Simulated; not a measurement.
# I(V) of Li(100) / 1 layer LiCl / Pb(100)

Wanted: I(V), the biased transmission and the potential profile of Li(100) / 1 layer LiCl / Pb(100).

Program: an electronic-structure code. Level of theory: plane-wave DFT, PBE+D3(BJ), PAW files; relaxation of a short slab with its lowest layers held; PAW set soft_1, in the first sound run; inputs show where later runs differ. Results are calculated unless marked as measured.

**1. The starting structure**

The cell holds 10 atoms: 5 Li, 1 Cl and 4 Pb. Cell: a = 3.510 Å, b = 3.510 Å, c = 33.452 Å, α = 90.0°, β = 90.0°, γ = 90.0°. It derives from LiCl and Li and Pb. Vacuum lies along c.

Structure file:

```cif
data_structure
_symmetry_space_group_name_H-M 'P 1'
_symmetry_Int_Tables_number 1
_cell_length_a 3.5100
_cell_length_b 3.5100
_cell_length_c 33.4521
_cell_angle_alpha 90.000
_cell_angle_beta 90.000
_cell_angle_gamma 90.000
_cell_volume 412.13
loop_
_atom_site_label
_atom_site_type_symbol
_atom_site_fract_x
_atom_site_fract_y
_atom_site_fract_z
_atom_site_occupancy
Li1 Li 0.50000 0.50000 0.17936 1
Li2 Li 0.00000 0.00000 0.23182 1
Li3 Li 0.50000 0.50000 0.28429 1
Li4 Li 0.00000 0.00000 0.33675 1
Cl5 Cl 0.00000 0.00000 0.42344 1
Li6 Li 0.50000 0.50000 0.42344 1
Pb7 Pb 0.00000 0.00000 0.51013 1
Pb8 Pb 0.50000 0.50000 0.58374 1
Pb9 Pb 0.00000 0.00000 0.65735 1
Pb10 Pb 0.50000 0.50000 0.73096 1
```

**2. Relaxing the junction's middle**

The distances at the junction aren't known in advance. A short slab of four layers a side finds them cheaply; its lowest layers are held. D3(BJ) dispersion is added in case the barrier binds weakly; it also acts between the metal's atoms, where it tends to overbind.

input.yaml reads:

```yaml
crystal:
  lattice:
    - [3.51, 0.0, 0.0]
    - [0.0, 3.51, 0.0]
    - [0.0, 0.0, 33.4520863774]
  atoms:
    - { symbol: Li, position: [0.5, 0.5, 0.17936101] }
    - { symbol: Li, position: [0.0, 0.0, 0.2318241055] }
    - { symbol: Li, position: [0.5, 0.5, 0.2842872009] }
    - { symbol: Li, position: [0.0, 0.0, 0.3367502963] }
    - { symbol: Cl, position: [0.0, 0.0, 0.4234414512] }
    - { symbol: Li, position: [0.5, 0.5, 0.4234414512] }
    - { symbol: Pb, position: [0.0, 0.0, 0.510132606] }
    - { symbol: Pb, position: [0.5, 0.5, 0.5837412323] }
    - { symbol: Pb, position: [0.0, 0.0, 0.6573498586] }
    - { symbol: Pb, position: [0.5, 0.5, 0.730958485] }
kpoints:
  mp_grid: { grid: [7, 7, 1] }
hamiltonian:
  xc: pbe
  dispersion: d3bj
  pseudopotentials: { kind: paw, paw: { folder: soft_1 } }
scf:
  occupations: { method: fermi_dirac, width: 0.1 }
relax:
  f_tol: 0.03
  max_steps: 80
  constraints: [{ sites: [0, 1] }]
output:
  write_potential: true
  write_density: true
  volumetric_format: npy
```

Command:

```
$ dft run input.yaml --threads 4 --pin off --max-ram 15360MiB --backend cpu --events-out ev --progress --plain --runs-dir out
```

Numbers of over 12 decimals in the logs are rounded to 6 here.

Log:

```text
Engine: dft, aarch64-unknown-linux-gnu
Pseudopotentials: kind: paw
Pseudopotential: Li, paw, valence charge 3, recommended cutoff 420 eV (normal), soft_1/Li.paw
Pseudopotential: Cl, paw, valence charge 7, recommended cutoff 420 eV (normal), soft_1/Cl.paw
Pseudopotential: Pb, paw, valence charge 14, recommended cutoff 420 eV (normal), soft_1/Pb.paw
Functional definition: PBE
  parameter kappa = 0.804
  parameter beta = 0.066725
  exchange = pbe_x(kappa = kappa, mu = beta*pi^2/3)
  correlation = pbe_c(beta = beta)
Crystal: 10 atoms, lattice volume = 412.133 Å³
Basis set: ecut = 420 eV, 8059 PW (Γ), exchange–correlation on 48×48×450 points (8 copies of the dense FFT grid, shifted against one another)
Bands: 49, of which v1, the nominal top of the filled ones, is band 39 counted from 1 (38 counted from 0)
Symmetry: 8 space group operations
Space group: P4mm (ITA 99), of the structure as read, at distance tolerance 7.4e-5 Å
k-points: 10 of 49
Non-local potential: Li, projectors of the file, l = 0: 3, l = 1: 2, l = 2: 1
Non-local potential: Cl, projectors of the file, l = 0: 2, l = 1: 2, l = 2: 1
Non-local potential: Pb, projectors of the file, l = 0: 2, l = 1: 2, l = 2: 2, l = 3: 1
PAW form: soft (Blöchl's): semilocal exchange-correlation on the pseudo side does not see the compensation charge
PAW one-centre angular grid: Li, 110 points (default); XC on 96 Gauss nodes
PAW one-centre angular grid: Cl, 110 points (default); XC on 64 Gauss nodes
PAW one-centre angular grid: Pb, 590 points (default); XC on 64 Gauss nodes
Initial density: superposition of atomic densities (neutral atoms: chi_scale 0, normalization atom)
Initial wavefunctions: pseudopotential atomic-orbital guess
Functional: x = pbe(κ = 0.804, μ = 0.219515), c = pbe(β = 0.066725)
SCF iter   1: F=—  HF=-49744.103287 eV  |F-HF|=—  |Δ(HF+E_count)|=         —  Δρ=1.34e-2  dr2=4.54e1  ethr=3.10e-3  ⟨swp⟩=13.7  Hψ=2917  notcnv=0  defer=1
preconditioner: auto → LDOS  [metal: Δε(μ)=0.024 eV  Ē_g=14.035 eV  σ=0.100 eV  W_gap=0.06  n_scr=66 (ndim 8)  ℏωp=15.1 eV  f_vac=0.333  D(μ)=4.96/eV (n_scr^D=14)  β→1.0]
SCF iter   2: F=—  HF=-49742.639838 eV  |F-HF|=—  |Δ(HF+E_count)|=    1.46e0  Δρ=5.85e-3  dr2=2.81e-1  ethr=3.10e-3  ⟨swp⟩=4.2  Hψ=913  notcnv=0  defer=5
SCF iter   3: F=—  HF=-49742.707146 eV  |F-HF|=—  |Δ(HF+E_count)|=   6.73e-2  Δρ=2.50e-3  dr2=1.00e-1  ethr=3.60e-4  ⟨swp⟩=3.2  Hψ=1022  notcnv=0  defer=4
SCF iter   4: F=—  HF=-49742.698424 eV  |F-HF|=—  |Δ(HF+E_count)|=   8.72e-3  Δρ=1.01e-3  dr2=8.19e-3  ethr=1.28e-4  ⟨swp⟩=2.1  Hψ=847  notcnv=0  defer=4
SCF iter   5: F=—  HF=-49742.697573 eV  |F-HF|=—  |Δ(HF+E_count)|=   8.51e-4  Δρ=3.20e-4  dr2=1.07e-3  ethr=1.05e-5  ⟨swp⟩=2.0  Hψ=833  notcnv=0  defer=4
SCF iter   6: F=—  HF=-49742.697511 eV  |F-HF|=—  |Δ(HF+E_count)|=   6.22e-5  Δρ=8.31e-5  dr2=9.38e-5  ethr=1.38e-6  ⟨swp⟩=2.0  Hψ=810  notcnv=0  defer=4
SCF iter   7: F=-49742.697533 eV  HF=-49742.697535 eV  |F-HF|=2.10e-6  |Δ(HF+E_count)|=   2.43e-5  Δρ=3.07e-5  dr2=9.93e-6  ethr=2.88e-8  ⟨swp⟩=12.4  Hψ=4751  notcnv=0
WARN: dispersion: an atom stands within reach of a switch of its C6 between two reference coordination numbers of its element: through that C6 alone, e_disp changes by 0.025 eV or more while the distances to its neighbours run over a stretch of 0.05 Å that contains this geometry (sites counted from 0 in the run's list of atoms or, in a supercell that it derives, in that cell's: here a list of 10) — site 9 (Pb): coordination number 3.731 (about 3.28 to 4.19 with every neighbour 0.05 Å farther or nearer), switch near 3.409 between the references 3.910 (weight 0.93) and 2.908 (weight 0.07), e_disp changing by some 0.03 eV. [rest of the remark cut]
SCF 1 converged in 7 iterations: F = -49742.697533 eV  dr2 = 9.93e-6
  greatest PAW one-centre occupation: 1.000 electrons in one spin orbital (limit 2), on the Li atom at site 0 (counted from 0), in its partial waves of l = 0
relax step   1: F+E_penalty+E_count = -49742.69753336 eV  Δ(F+E_penalty+E_count) = +0.000e0 eV  max|allowed force component| = 1.177e0 eV/Å  Δτ_max = 0.0000 Å  (7 SCF iters, dr2 threshold 2.25e-5 eV, accepted)
Initial density: handed on by an earlier stage of this run
Initial wavefunctions: those handed on with the density
iter 1 solved again at ethr=5.95e-5 eV; its pass at ethr=3.10e-3 eV (dr2=4.64e-2 eV) is discarded
SCF iter   1: F=—  HF=-49742.931640 eV  |F-HF|=—  |Δ(HF+E_count)|=         —  Δρ=2.03e-3  dr2=4.64e-2  ethr=5.95e-5  ⟨swp⟩=1.4  Hψ=1985  notcnv=0  defer=4
preconditioner: auto → LDOS  [metal: Δε(μ)=0.064 eV  Ē_g=14.354 eV  σ=0.100 eV  W_gap=0.16  n_scr=66 (ndim 8)  ℏωp=15.1 eV  f_vac=0.345  D(μ)=4.77/eV (n_scr^D=14)  β→1.0]
SCF iter   2: F=—  HF=-49742.932486 eV  |F-HF|=—  |Δ(HF+E_count)|=   8.46e-4  Δρ=1.93e-3  dr2=6.12e-2  ethr=5.95e-5  ⟨swp⟩=3.0  Hψ=922  notcnv=0  defer=4
SCF iter   3: F=—  HF=-49742.922773 eV  |F-HF|=—  |Δ(HF+E_count)|=   9.71e-3  Δρ=2.73e-4  dr2=2.89e-3  ethr=5.95e-5  ⟨swp⟩=2.0  Hψ=664  notcnv=0  defer=4
SCF iter   4: F=—  HF=-49742.922797 eV  |F-HF|=—  |Δ(HF+E_count)|=   2.41e-5  Δρ=2.32e-4  dr2=5.47e-4  ethr=3.70e-6  ⟨swp⟩=2.0  Hψ=772  notcnv=0  defer=4
SCF iter   5: F=—  HF=-49742.922694 eV  |F-HF|=—  |Δ(HF+E_count)|=   1.03e-4  Δρ=5.34e-5  dr2=3.51e-5  ethr=7.02e-7  ⟨swp⟩=2.1  Hψ=801  notcnv=0  defer=4
SCF iter   6: F=-49742.922690 eV  HF=-49742.922690 eV  |F-HF|=3.49e-7  |Δ(HF+E_count)|=   3.55e-6  Δρ=1.16e-5  dr2=1.50e-6  ethr=4.50e-8  ⟨swp⟩=12.1  Hψ=4661  notcnv=0
SCF 2 converged in 6 iterations: F = -49742.922690 eV  dr2 = 1.50e-6
relax step   2: F+E_penalty+E_count = -49742.92269004 eV  Δ(F+E_penalty+E_count) = -2.252e-1 eV  max|allowed force component| = 7.173e-1 eV/Å  Δτ_max = 0.1906 Å  (6 SCF iters, dr2 threshold 8.65e-5 eV, accepted)
SCF iter   1: F=—  HF=-49743.060976 eV  |F-HF|=—  |Δ(HF+E_count)|=         —  Δρ=2.18e-3  dr2=7.37e-2  ethr=5.20e-4  ⟨swp⟩=5.3  Hψ=1377  notcnv=0  defer=4
preconditioner: auto → LDOS  [metal: Δε(μ)=0.129 eV  Ē_g=14.376 eV  σ=0.100 eV  W_gap=0.30  n_scr=66 (ndim 8)  ℏωp=15.1 eV  f_vac=0.345  D(μ)=5.01/eV (n_scr^D=14)  β→1.0]
SCF iter   2: F=—  HF=-49743.061170 eV  |F-HF|=—  |Δ(HF+E_count)|=   1.93e-4  Δρ=2.05e-3  dr2=6.85e-2  ethr=9.44e-5  ⟨swp⟩=3.1  Hψ=1023  notcnv=0  defer=4
SCF iter   3: F=—  HF=-49743.049868 eV  |F-HF|=—  |Δ(HF+E_count)|=   1.13e-2  Δρ=2.94e-4  dr2=3.36e-3  ethr=8.78e-5  ⟨swp⟩=2.0  Hψ=702  notcnv=0  defer=4
SCF iter   4: F=—  HF=-49743.049845 eV  |F-HF|=—  |Δ(HF+E_count)|=   2.27e-5  Δρ=1.08e-4  dr2=2.10e-4  ethr=4.30e-6  ⟨swp⟩=2.0  Hψ=604  notcnv=0  defer=4
SCF iter   5: F=-49743.049814 eV  HF=-49743.049828 eV  |F-HF|=1.47e-5  |Δ(HF+E_count)|=   1.66e-5  Δρ=3.14e-5  dr2=1.99e-5  ethr=4.12e-8  ⟨swp⟩=11.0  Hψ=4439  notcnv=0
SCF 3 converged in 5 iterations: F = -49743.049814 eV  dr2 = 1.99e-5
relax step   3: F+E_penalty+E_count = -49743.04981362 eV  Δ(F+E_penalty+E_count) = -1.271e-1 eV  max|allowed force component| = 3.610e-1 eV/Å  Δτ_max = 0.1948 Å  (5 SCF iters, dr2 threshold 3.22e-5 eV, accepted)
[...]
relax step   4: F+E_penalty+E_count = -49743.09691487 eV  Δ(F+E_penalty+E_count) = -4.710e-2 eV  max|allowed force component| = 1.296e-1 eV/Å  Δτ_max = 0.1948 Å  (6 SCF iters, dr2 threshold 3.30e-5 eV, accepted)
[...]
relax step   5: F+E_penalty+E_count = -49743.11587588 eV  Δ(F+E_penalty+E_count) = -1.896e-2 eV  max|allowed force component| = 3.844e-2 eV/Å  Δτ_max = 0.1778 Å  (6 SCF iters, dr2 threshold 2.16e-6 eV, accepted)
[...]
relax step   6: F+E_penalty+E_count = -49743.12523533 eV  Δ(F+E_penalty+E_count) = -9.359e-3 eV  max|allowed force component| = 4.901e-2 eV/Å  Δτ_max = 0.1409 Å  (8 SCF iters, accepted)
[...]
relax step   7: F+E_penalty+E_count = -49743.13047328 eV  Δ(F+E_penalty+E_count) = -5.238e-3 eV  max|allowed force component| = 1.136e-1 eV/Å  Δτ_max = 0.1953 Å  (8 SCF iters, accepted)
[...]
relax step   8: F+E_penalty+E_count = -49743.13390566 eV  Δ(F+E_penalty+E_count) = -3.432e-3 eV  max|allowed force component| = 1.829e-2 eV/Å  Δτ_max = 0.0947 Å  (5 SCF iters, dr2 threshold 1.29e-5 eV, accepted)
iter 1 solved again at ethr=6.37e-9 eV; its pass at ethr=3.10e-3 eV (dr2=4.97e-6 eV) is discarded
SCF iter   1: F=—  HF=-49743.133884 eV  |F-HF|=—  |Δ(HF+E_count)|=         —  Δρ=2.01e-5  dr2=4.97e-6  ethr=6.37e-9  ⟨swp⟩=1.0  Hψ=1220  notcnv=0  defer=3
preconditioner: auto → LDOS  [metal: Δε(μ)=0.026 eV  Ē_g=14.332 eV  σ=0.100 eV  W_gap=0.06  n_scr=66 (ndim 8)  ℏωp=15.1 eV  f_vac=0.358  D(μ)=5.35/eV (n_scr^D=16)  β→1.0]
SCF iter   2: F=—  HF=-49743.133909 eV  |F-HF|=—  |Δ(HF+E_count)|=   2.47e-5  Δρ=1.39e-5  dr2=1.96e-6  ethr=6.37e-9  ⟨swp⟩=2.0  Hψ=858  notcnv=0  defer=3
SCF iter   3: F=—  HF=-49743.133909 eV  |F-HF|=—  |Δ(HF+E_count)|=   2.50e-7  Δρ=6.20e-6  dr2=3.96e-7  ethr=2.51e-9  ⟨swp⟩=2.0  Hψ=820  notcnv=0  defer=3
SCF iter   4: F=-49743.133909 eV  HF=-49743.133909 eV  |F-HF|=5.00e-8  |Δ(HF+E_count)|=   1.11e-8  Δρ=2.85e-6  dr2=8.35e-8  ethr=1.28e-10  ⟨swp⟩=7.9  Hψ=3383  notcnv=0
SCF 9 converged in 4 iterations: F = -49743.133909 eV  dr2 = 8.35e-8
relax step   9: F+E_penalty+E_count = -49743.13390852 eV  Δ(F+E_penalty+E_count) = -2.862e-6 eV  max|allowed force component| = 1.833e-2 eV/Å  Δτ_max = 0.0000 Å  (4 SCF iters, accepted)
NSCF: frozen V_eff on 10 k-points
the band table was solved once a step of the walk had ended and its energy, with any forces and stress, was formed, with the checks that follow a solve (2371 applications of the Hamiltonian). They found nothing against the state; the energy, forces and stress were not computed again (output.eigenvalues in the input reference)
WARN: The output density's exchange-correlation potential varies sharply where the density is thin. Do not read a vacuum level from v_tot or v_xc, or from such a field of the output density. On a cell that repeats whose density bears no net charge and no dipole along the vacuum's axis use v_es (v_loc + v_h of the components); under efield.dipole_correction with no amplitude use v_es + v_field, which holds any externa [...]
SCF converged after 4 iterations
Free energy (F): -49743.133909 eV
Harris-Foulkes:  -49743.133909 eV  (|F-HF|=5.00e-8)
Internal energy: -49742.965034 eV  (E = F + TS)
E sigma→0 (E₀):  -49743.049471 eV
Entropy (-TS):   -0.168874 eV (-16.887 meV/atom)
Fermi energy:    2.720605 eV
--- Per-component energies (eV) ---
  E_band       = -1095.210681
  E_kinetic    = 1403.088674
  E_local      = -64527.678257  (includes V_loc(G=0)·N_el)
  E_nonlocal   = 1152.812496
  E_hartree    = 31383.120134
  E_xc         = -971.583061
  E_vxc        = -721.117146  (∫ρ·V_xc dr)
  E_paw        = -42352.028072  (= ΣΔE_a)
  E_vpaw       = -1168.540377  (= ΣTr[D̂ρ^β])
  E_aug_tail   = 0.001359  (compensation charges beyond the density's cutoff)
  E_ewald      = 24171.573725
  E_disp       = -2.272033  (pairwise vdW)
  E_smearing   = -0.168874  (= −TS)
  E_closure    = -0.000000  (closes the sum)
  Σ components = -49743.133909   (vs F -49743.133909, Δ=0.00e0)
--- Forces (eV/Å), atoms counted from 1 ---
  atom   1  Li     0.00000000     0.00000000     0.04422710
  atom   2  Li    -0.00000000     0.00000000    -0.05041871
  atom   3  Li     0.00000000     0.00000000     0.00347334
  atom   4  Li     0.00000000     0.00000000    -0.00781260
  atom   5  Cl     0.00000000     0.00000000     0.01717475
  atom   6  Li     0.00000000     0.00000000     0.00482388
  atom   7  Pb     0.00000000     0.00000000    -0.01832758
  atom   8  Pb     0.00000000     0.00000000     0.01303663
  atom   9  Pb    -0.00000000     0.00000000    -0.00552616
  atom  10  Pb    -0.00000000     0.00000000    -0.00067370
  max |Σ_I F_I| component: 2.31e-5 eV/Å
--- Band table (eV; the first three rows and the last of 10) ---
  k-point 0: bands = [... 35 lower, 0.8627, 1.9276, 2.7031, 4.1019, 4.6277, 5.0050, 5.0050, 5.5940, ... 6 higher]
  k-point 1: bands = [... 35 lower, 1.0507, 1.7314, 2.8458, 3.0139, 3.5741, 4.5745, 4.8608, 5.2996, ... 6 higher]
  k-point 2: bands = [... 35 lower, 0.3371, 1.4144, 1.6041, 1.9334, 3.3070, 3.6189, 3.8861, 4.1420, ... 6 higher]
  k-point 9: bands = [... 35 lower, 0.7466, 0.8321, 1.7169, 2.5055, 2.6480, 2.8694, 3.2688, 3.9243, ... 6 higher]
--- Relaxed structure (9 steps of the walk, 9 accepted, 0 SCFs on fresh bases) ---
  F+E_penalty+E_count = -49743.13390852 eV   max|allowed force component| = 1.833e-2 eV/Å
  atoms:
    - { symbol: Li, position: [0.5, 0.5, 0.179361] }
    - { symbol: Li, position: [0.0, 0.0, 0.231824] }
    - { symbol: Li, position: [0.5, 0.5, 0.272489] }
    - { symbol: Li, position: [0, 0.0, 0.324346] }
    - { symbol: Cl, position: [0, 0.0, 0.393274] }
    - { symbol: Li, position: [0.5, 0.5, 0.414304] }
    - { symbol: Pb, position: [0, 0.0, 0.498469] }
    - { symbol: Pb, position: [0.5, 0.5, 0.569923] }
    - { symbol: Pb, position: [0, 0.0, 0.648030] }
    - { symbol: Pb, position: [0.5, 0.5, 0.719439] }
```

Run time: 41 s. Hardware: 4 threads of Arm Neoverse V1, shared host; peak memory 0.8 GiB.

The steps of the relaxation:

```tsv
step	energy less that of the first step (eV)	largest force component (eV/Å)
1	0.0000	1.1765
2	-0.2252	0.7173
3	-0.3523	0.3610
4	-0.3994	0.1296
5	-0.4183	0.0384
6	-0.4277	0.0490
7	-0.4329	0.1136
8	-0.4364	0.0183
9	-0.4364	0.0183
```

The run keeps the 8 symmetry operations that it works with, so distortions that break them were not tested.

The atoms that moved most (Å):

```tsv
atom	dx	dy	dz	length
Cl5	0.000	0.000	-1.009	1.009
Pb8	0.000	0.000	-0.462	0.462
Li4	0.000	0.000	-0.415	0.415
Li3	0.000	0.000	-0.395	0.395
Pb7	0.000	0.000	-0.390	0.390
Pb10	0.000	0.000	-0.385	0.385
Pb9	0.000	0.000	-0.312	0.312
Li6	0.000	0.000	-0.306	0.306
```

Numbers from this step:

| Property | Result |
| --- | --- |
| free energy | -49743.1339 eV |
| energy at zero smearing | -49743.0495 eV |
| Fermi energy | 2.721 eV |

One spacing between layers goes from 1.75 Å at the start to 1.36 Å. The largest force component on a free atom ends at 0.018 eV/Å, under the tolerance of 0.03, after 9 steps.

(Continued in part 2 of 2.)

[Logs are printed without paths, hosts, clocks, repeated set-up lines and the standing remarks that a program may print on its own settings, such as how far it seeks lower states.]

[Hosts, paths, dates, database ids (printed as entryN), source tags and the programs' standing remarks are cut or masked in the printed files.]
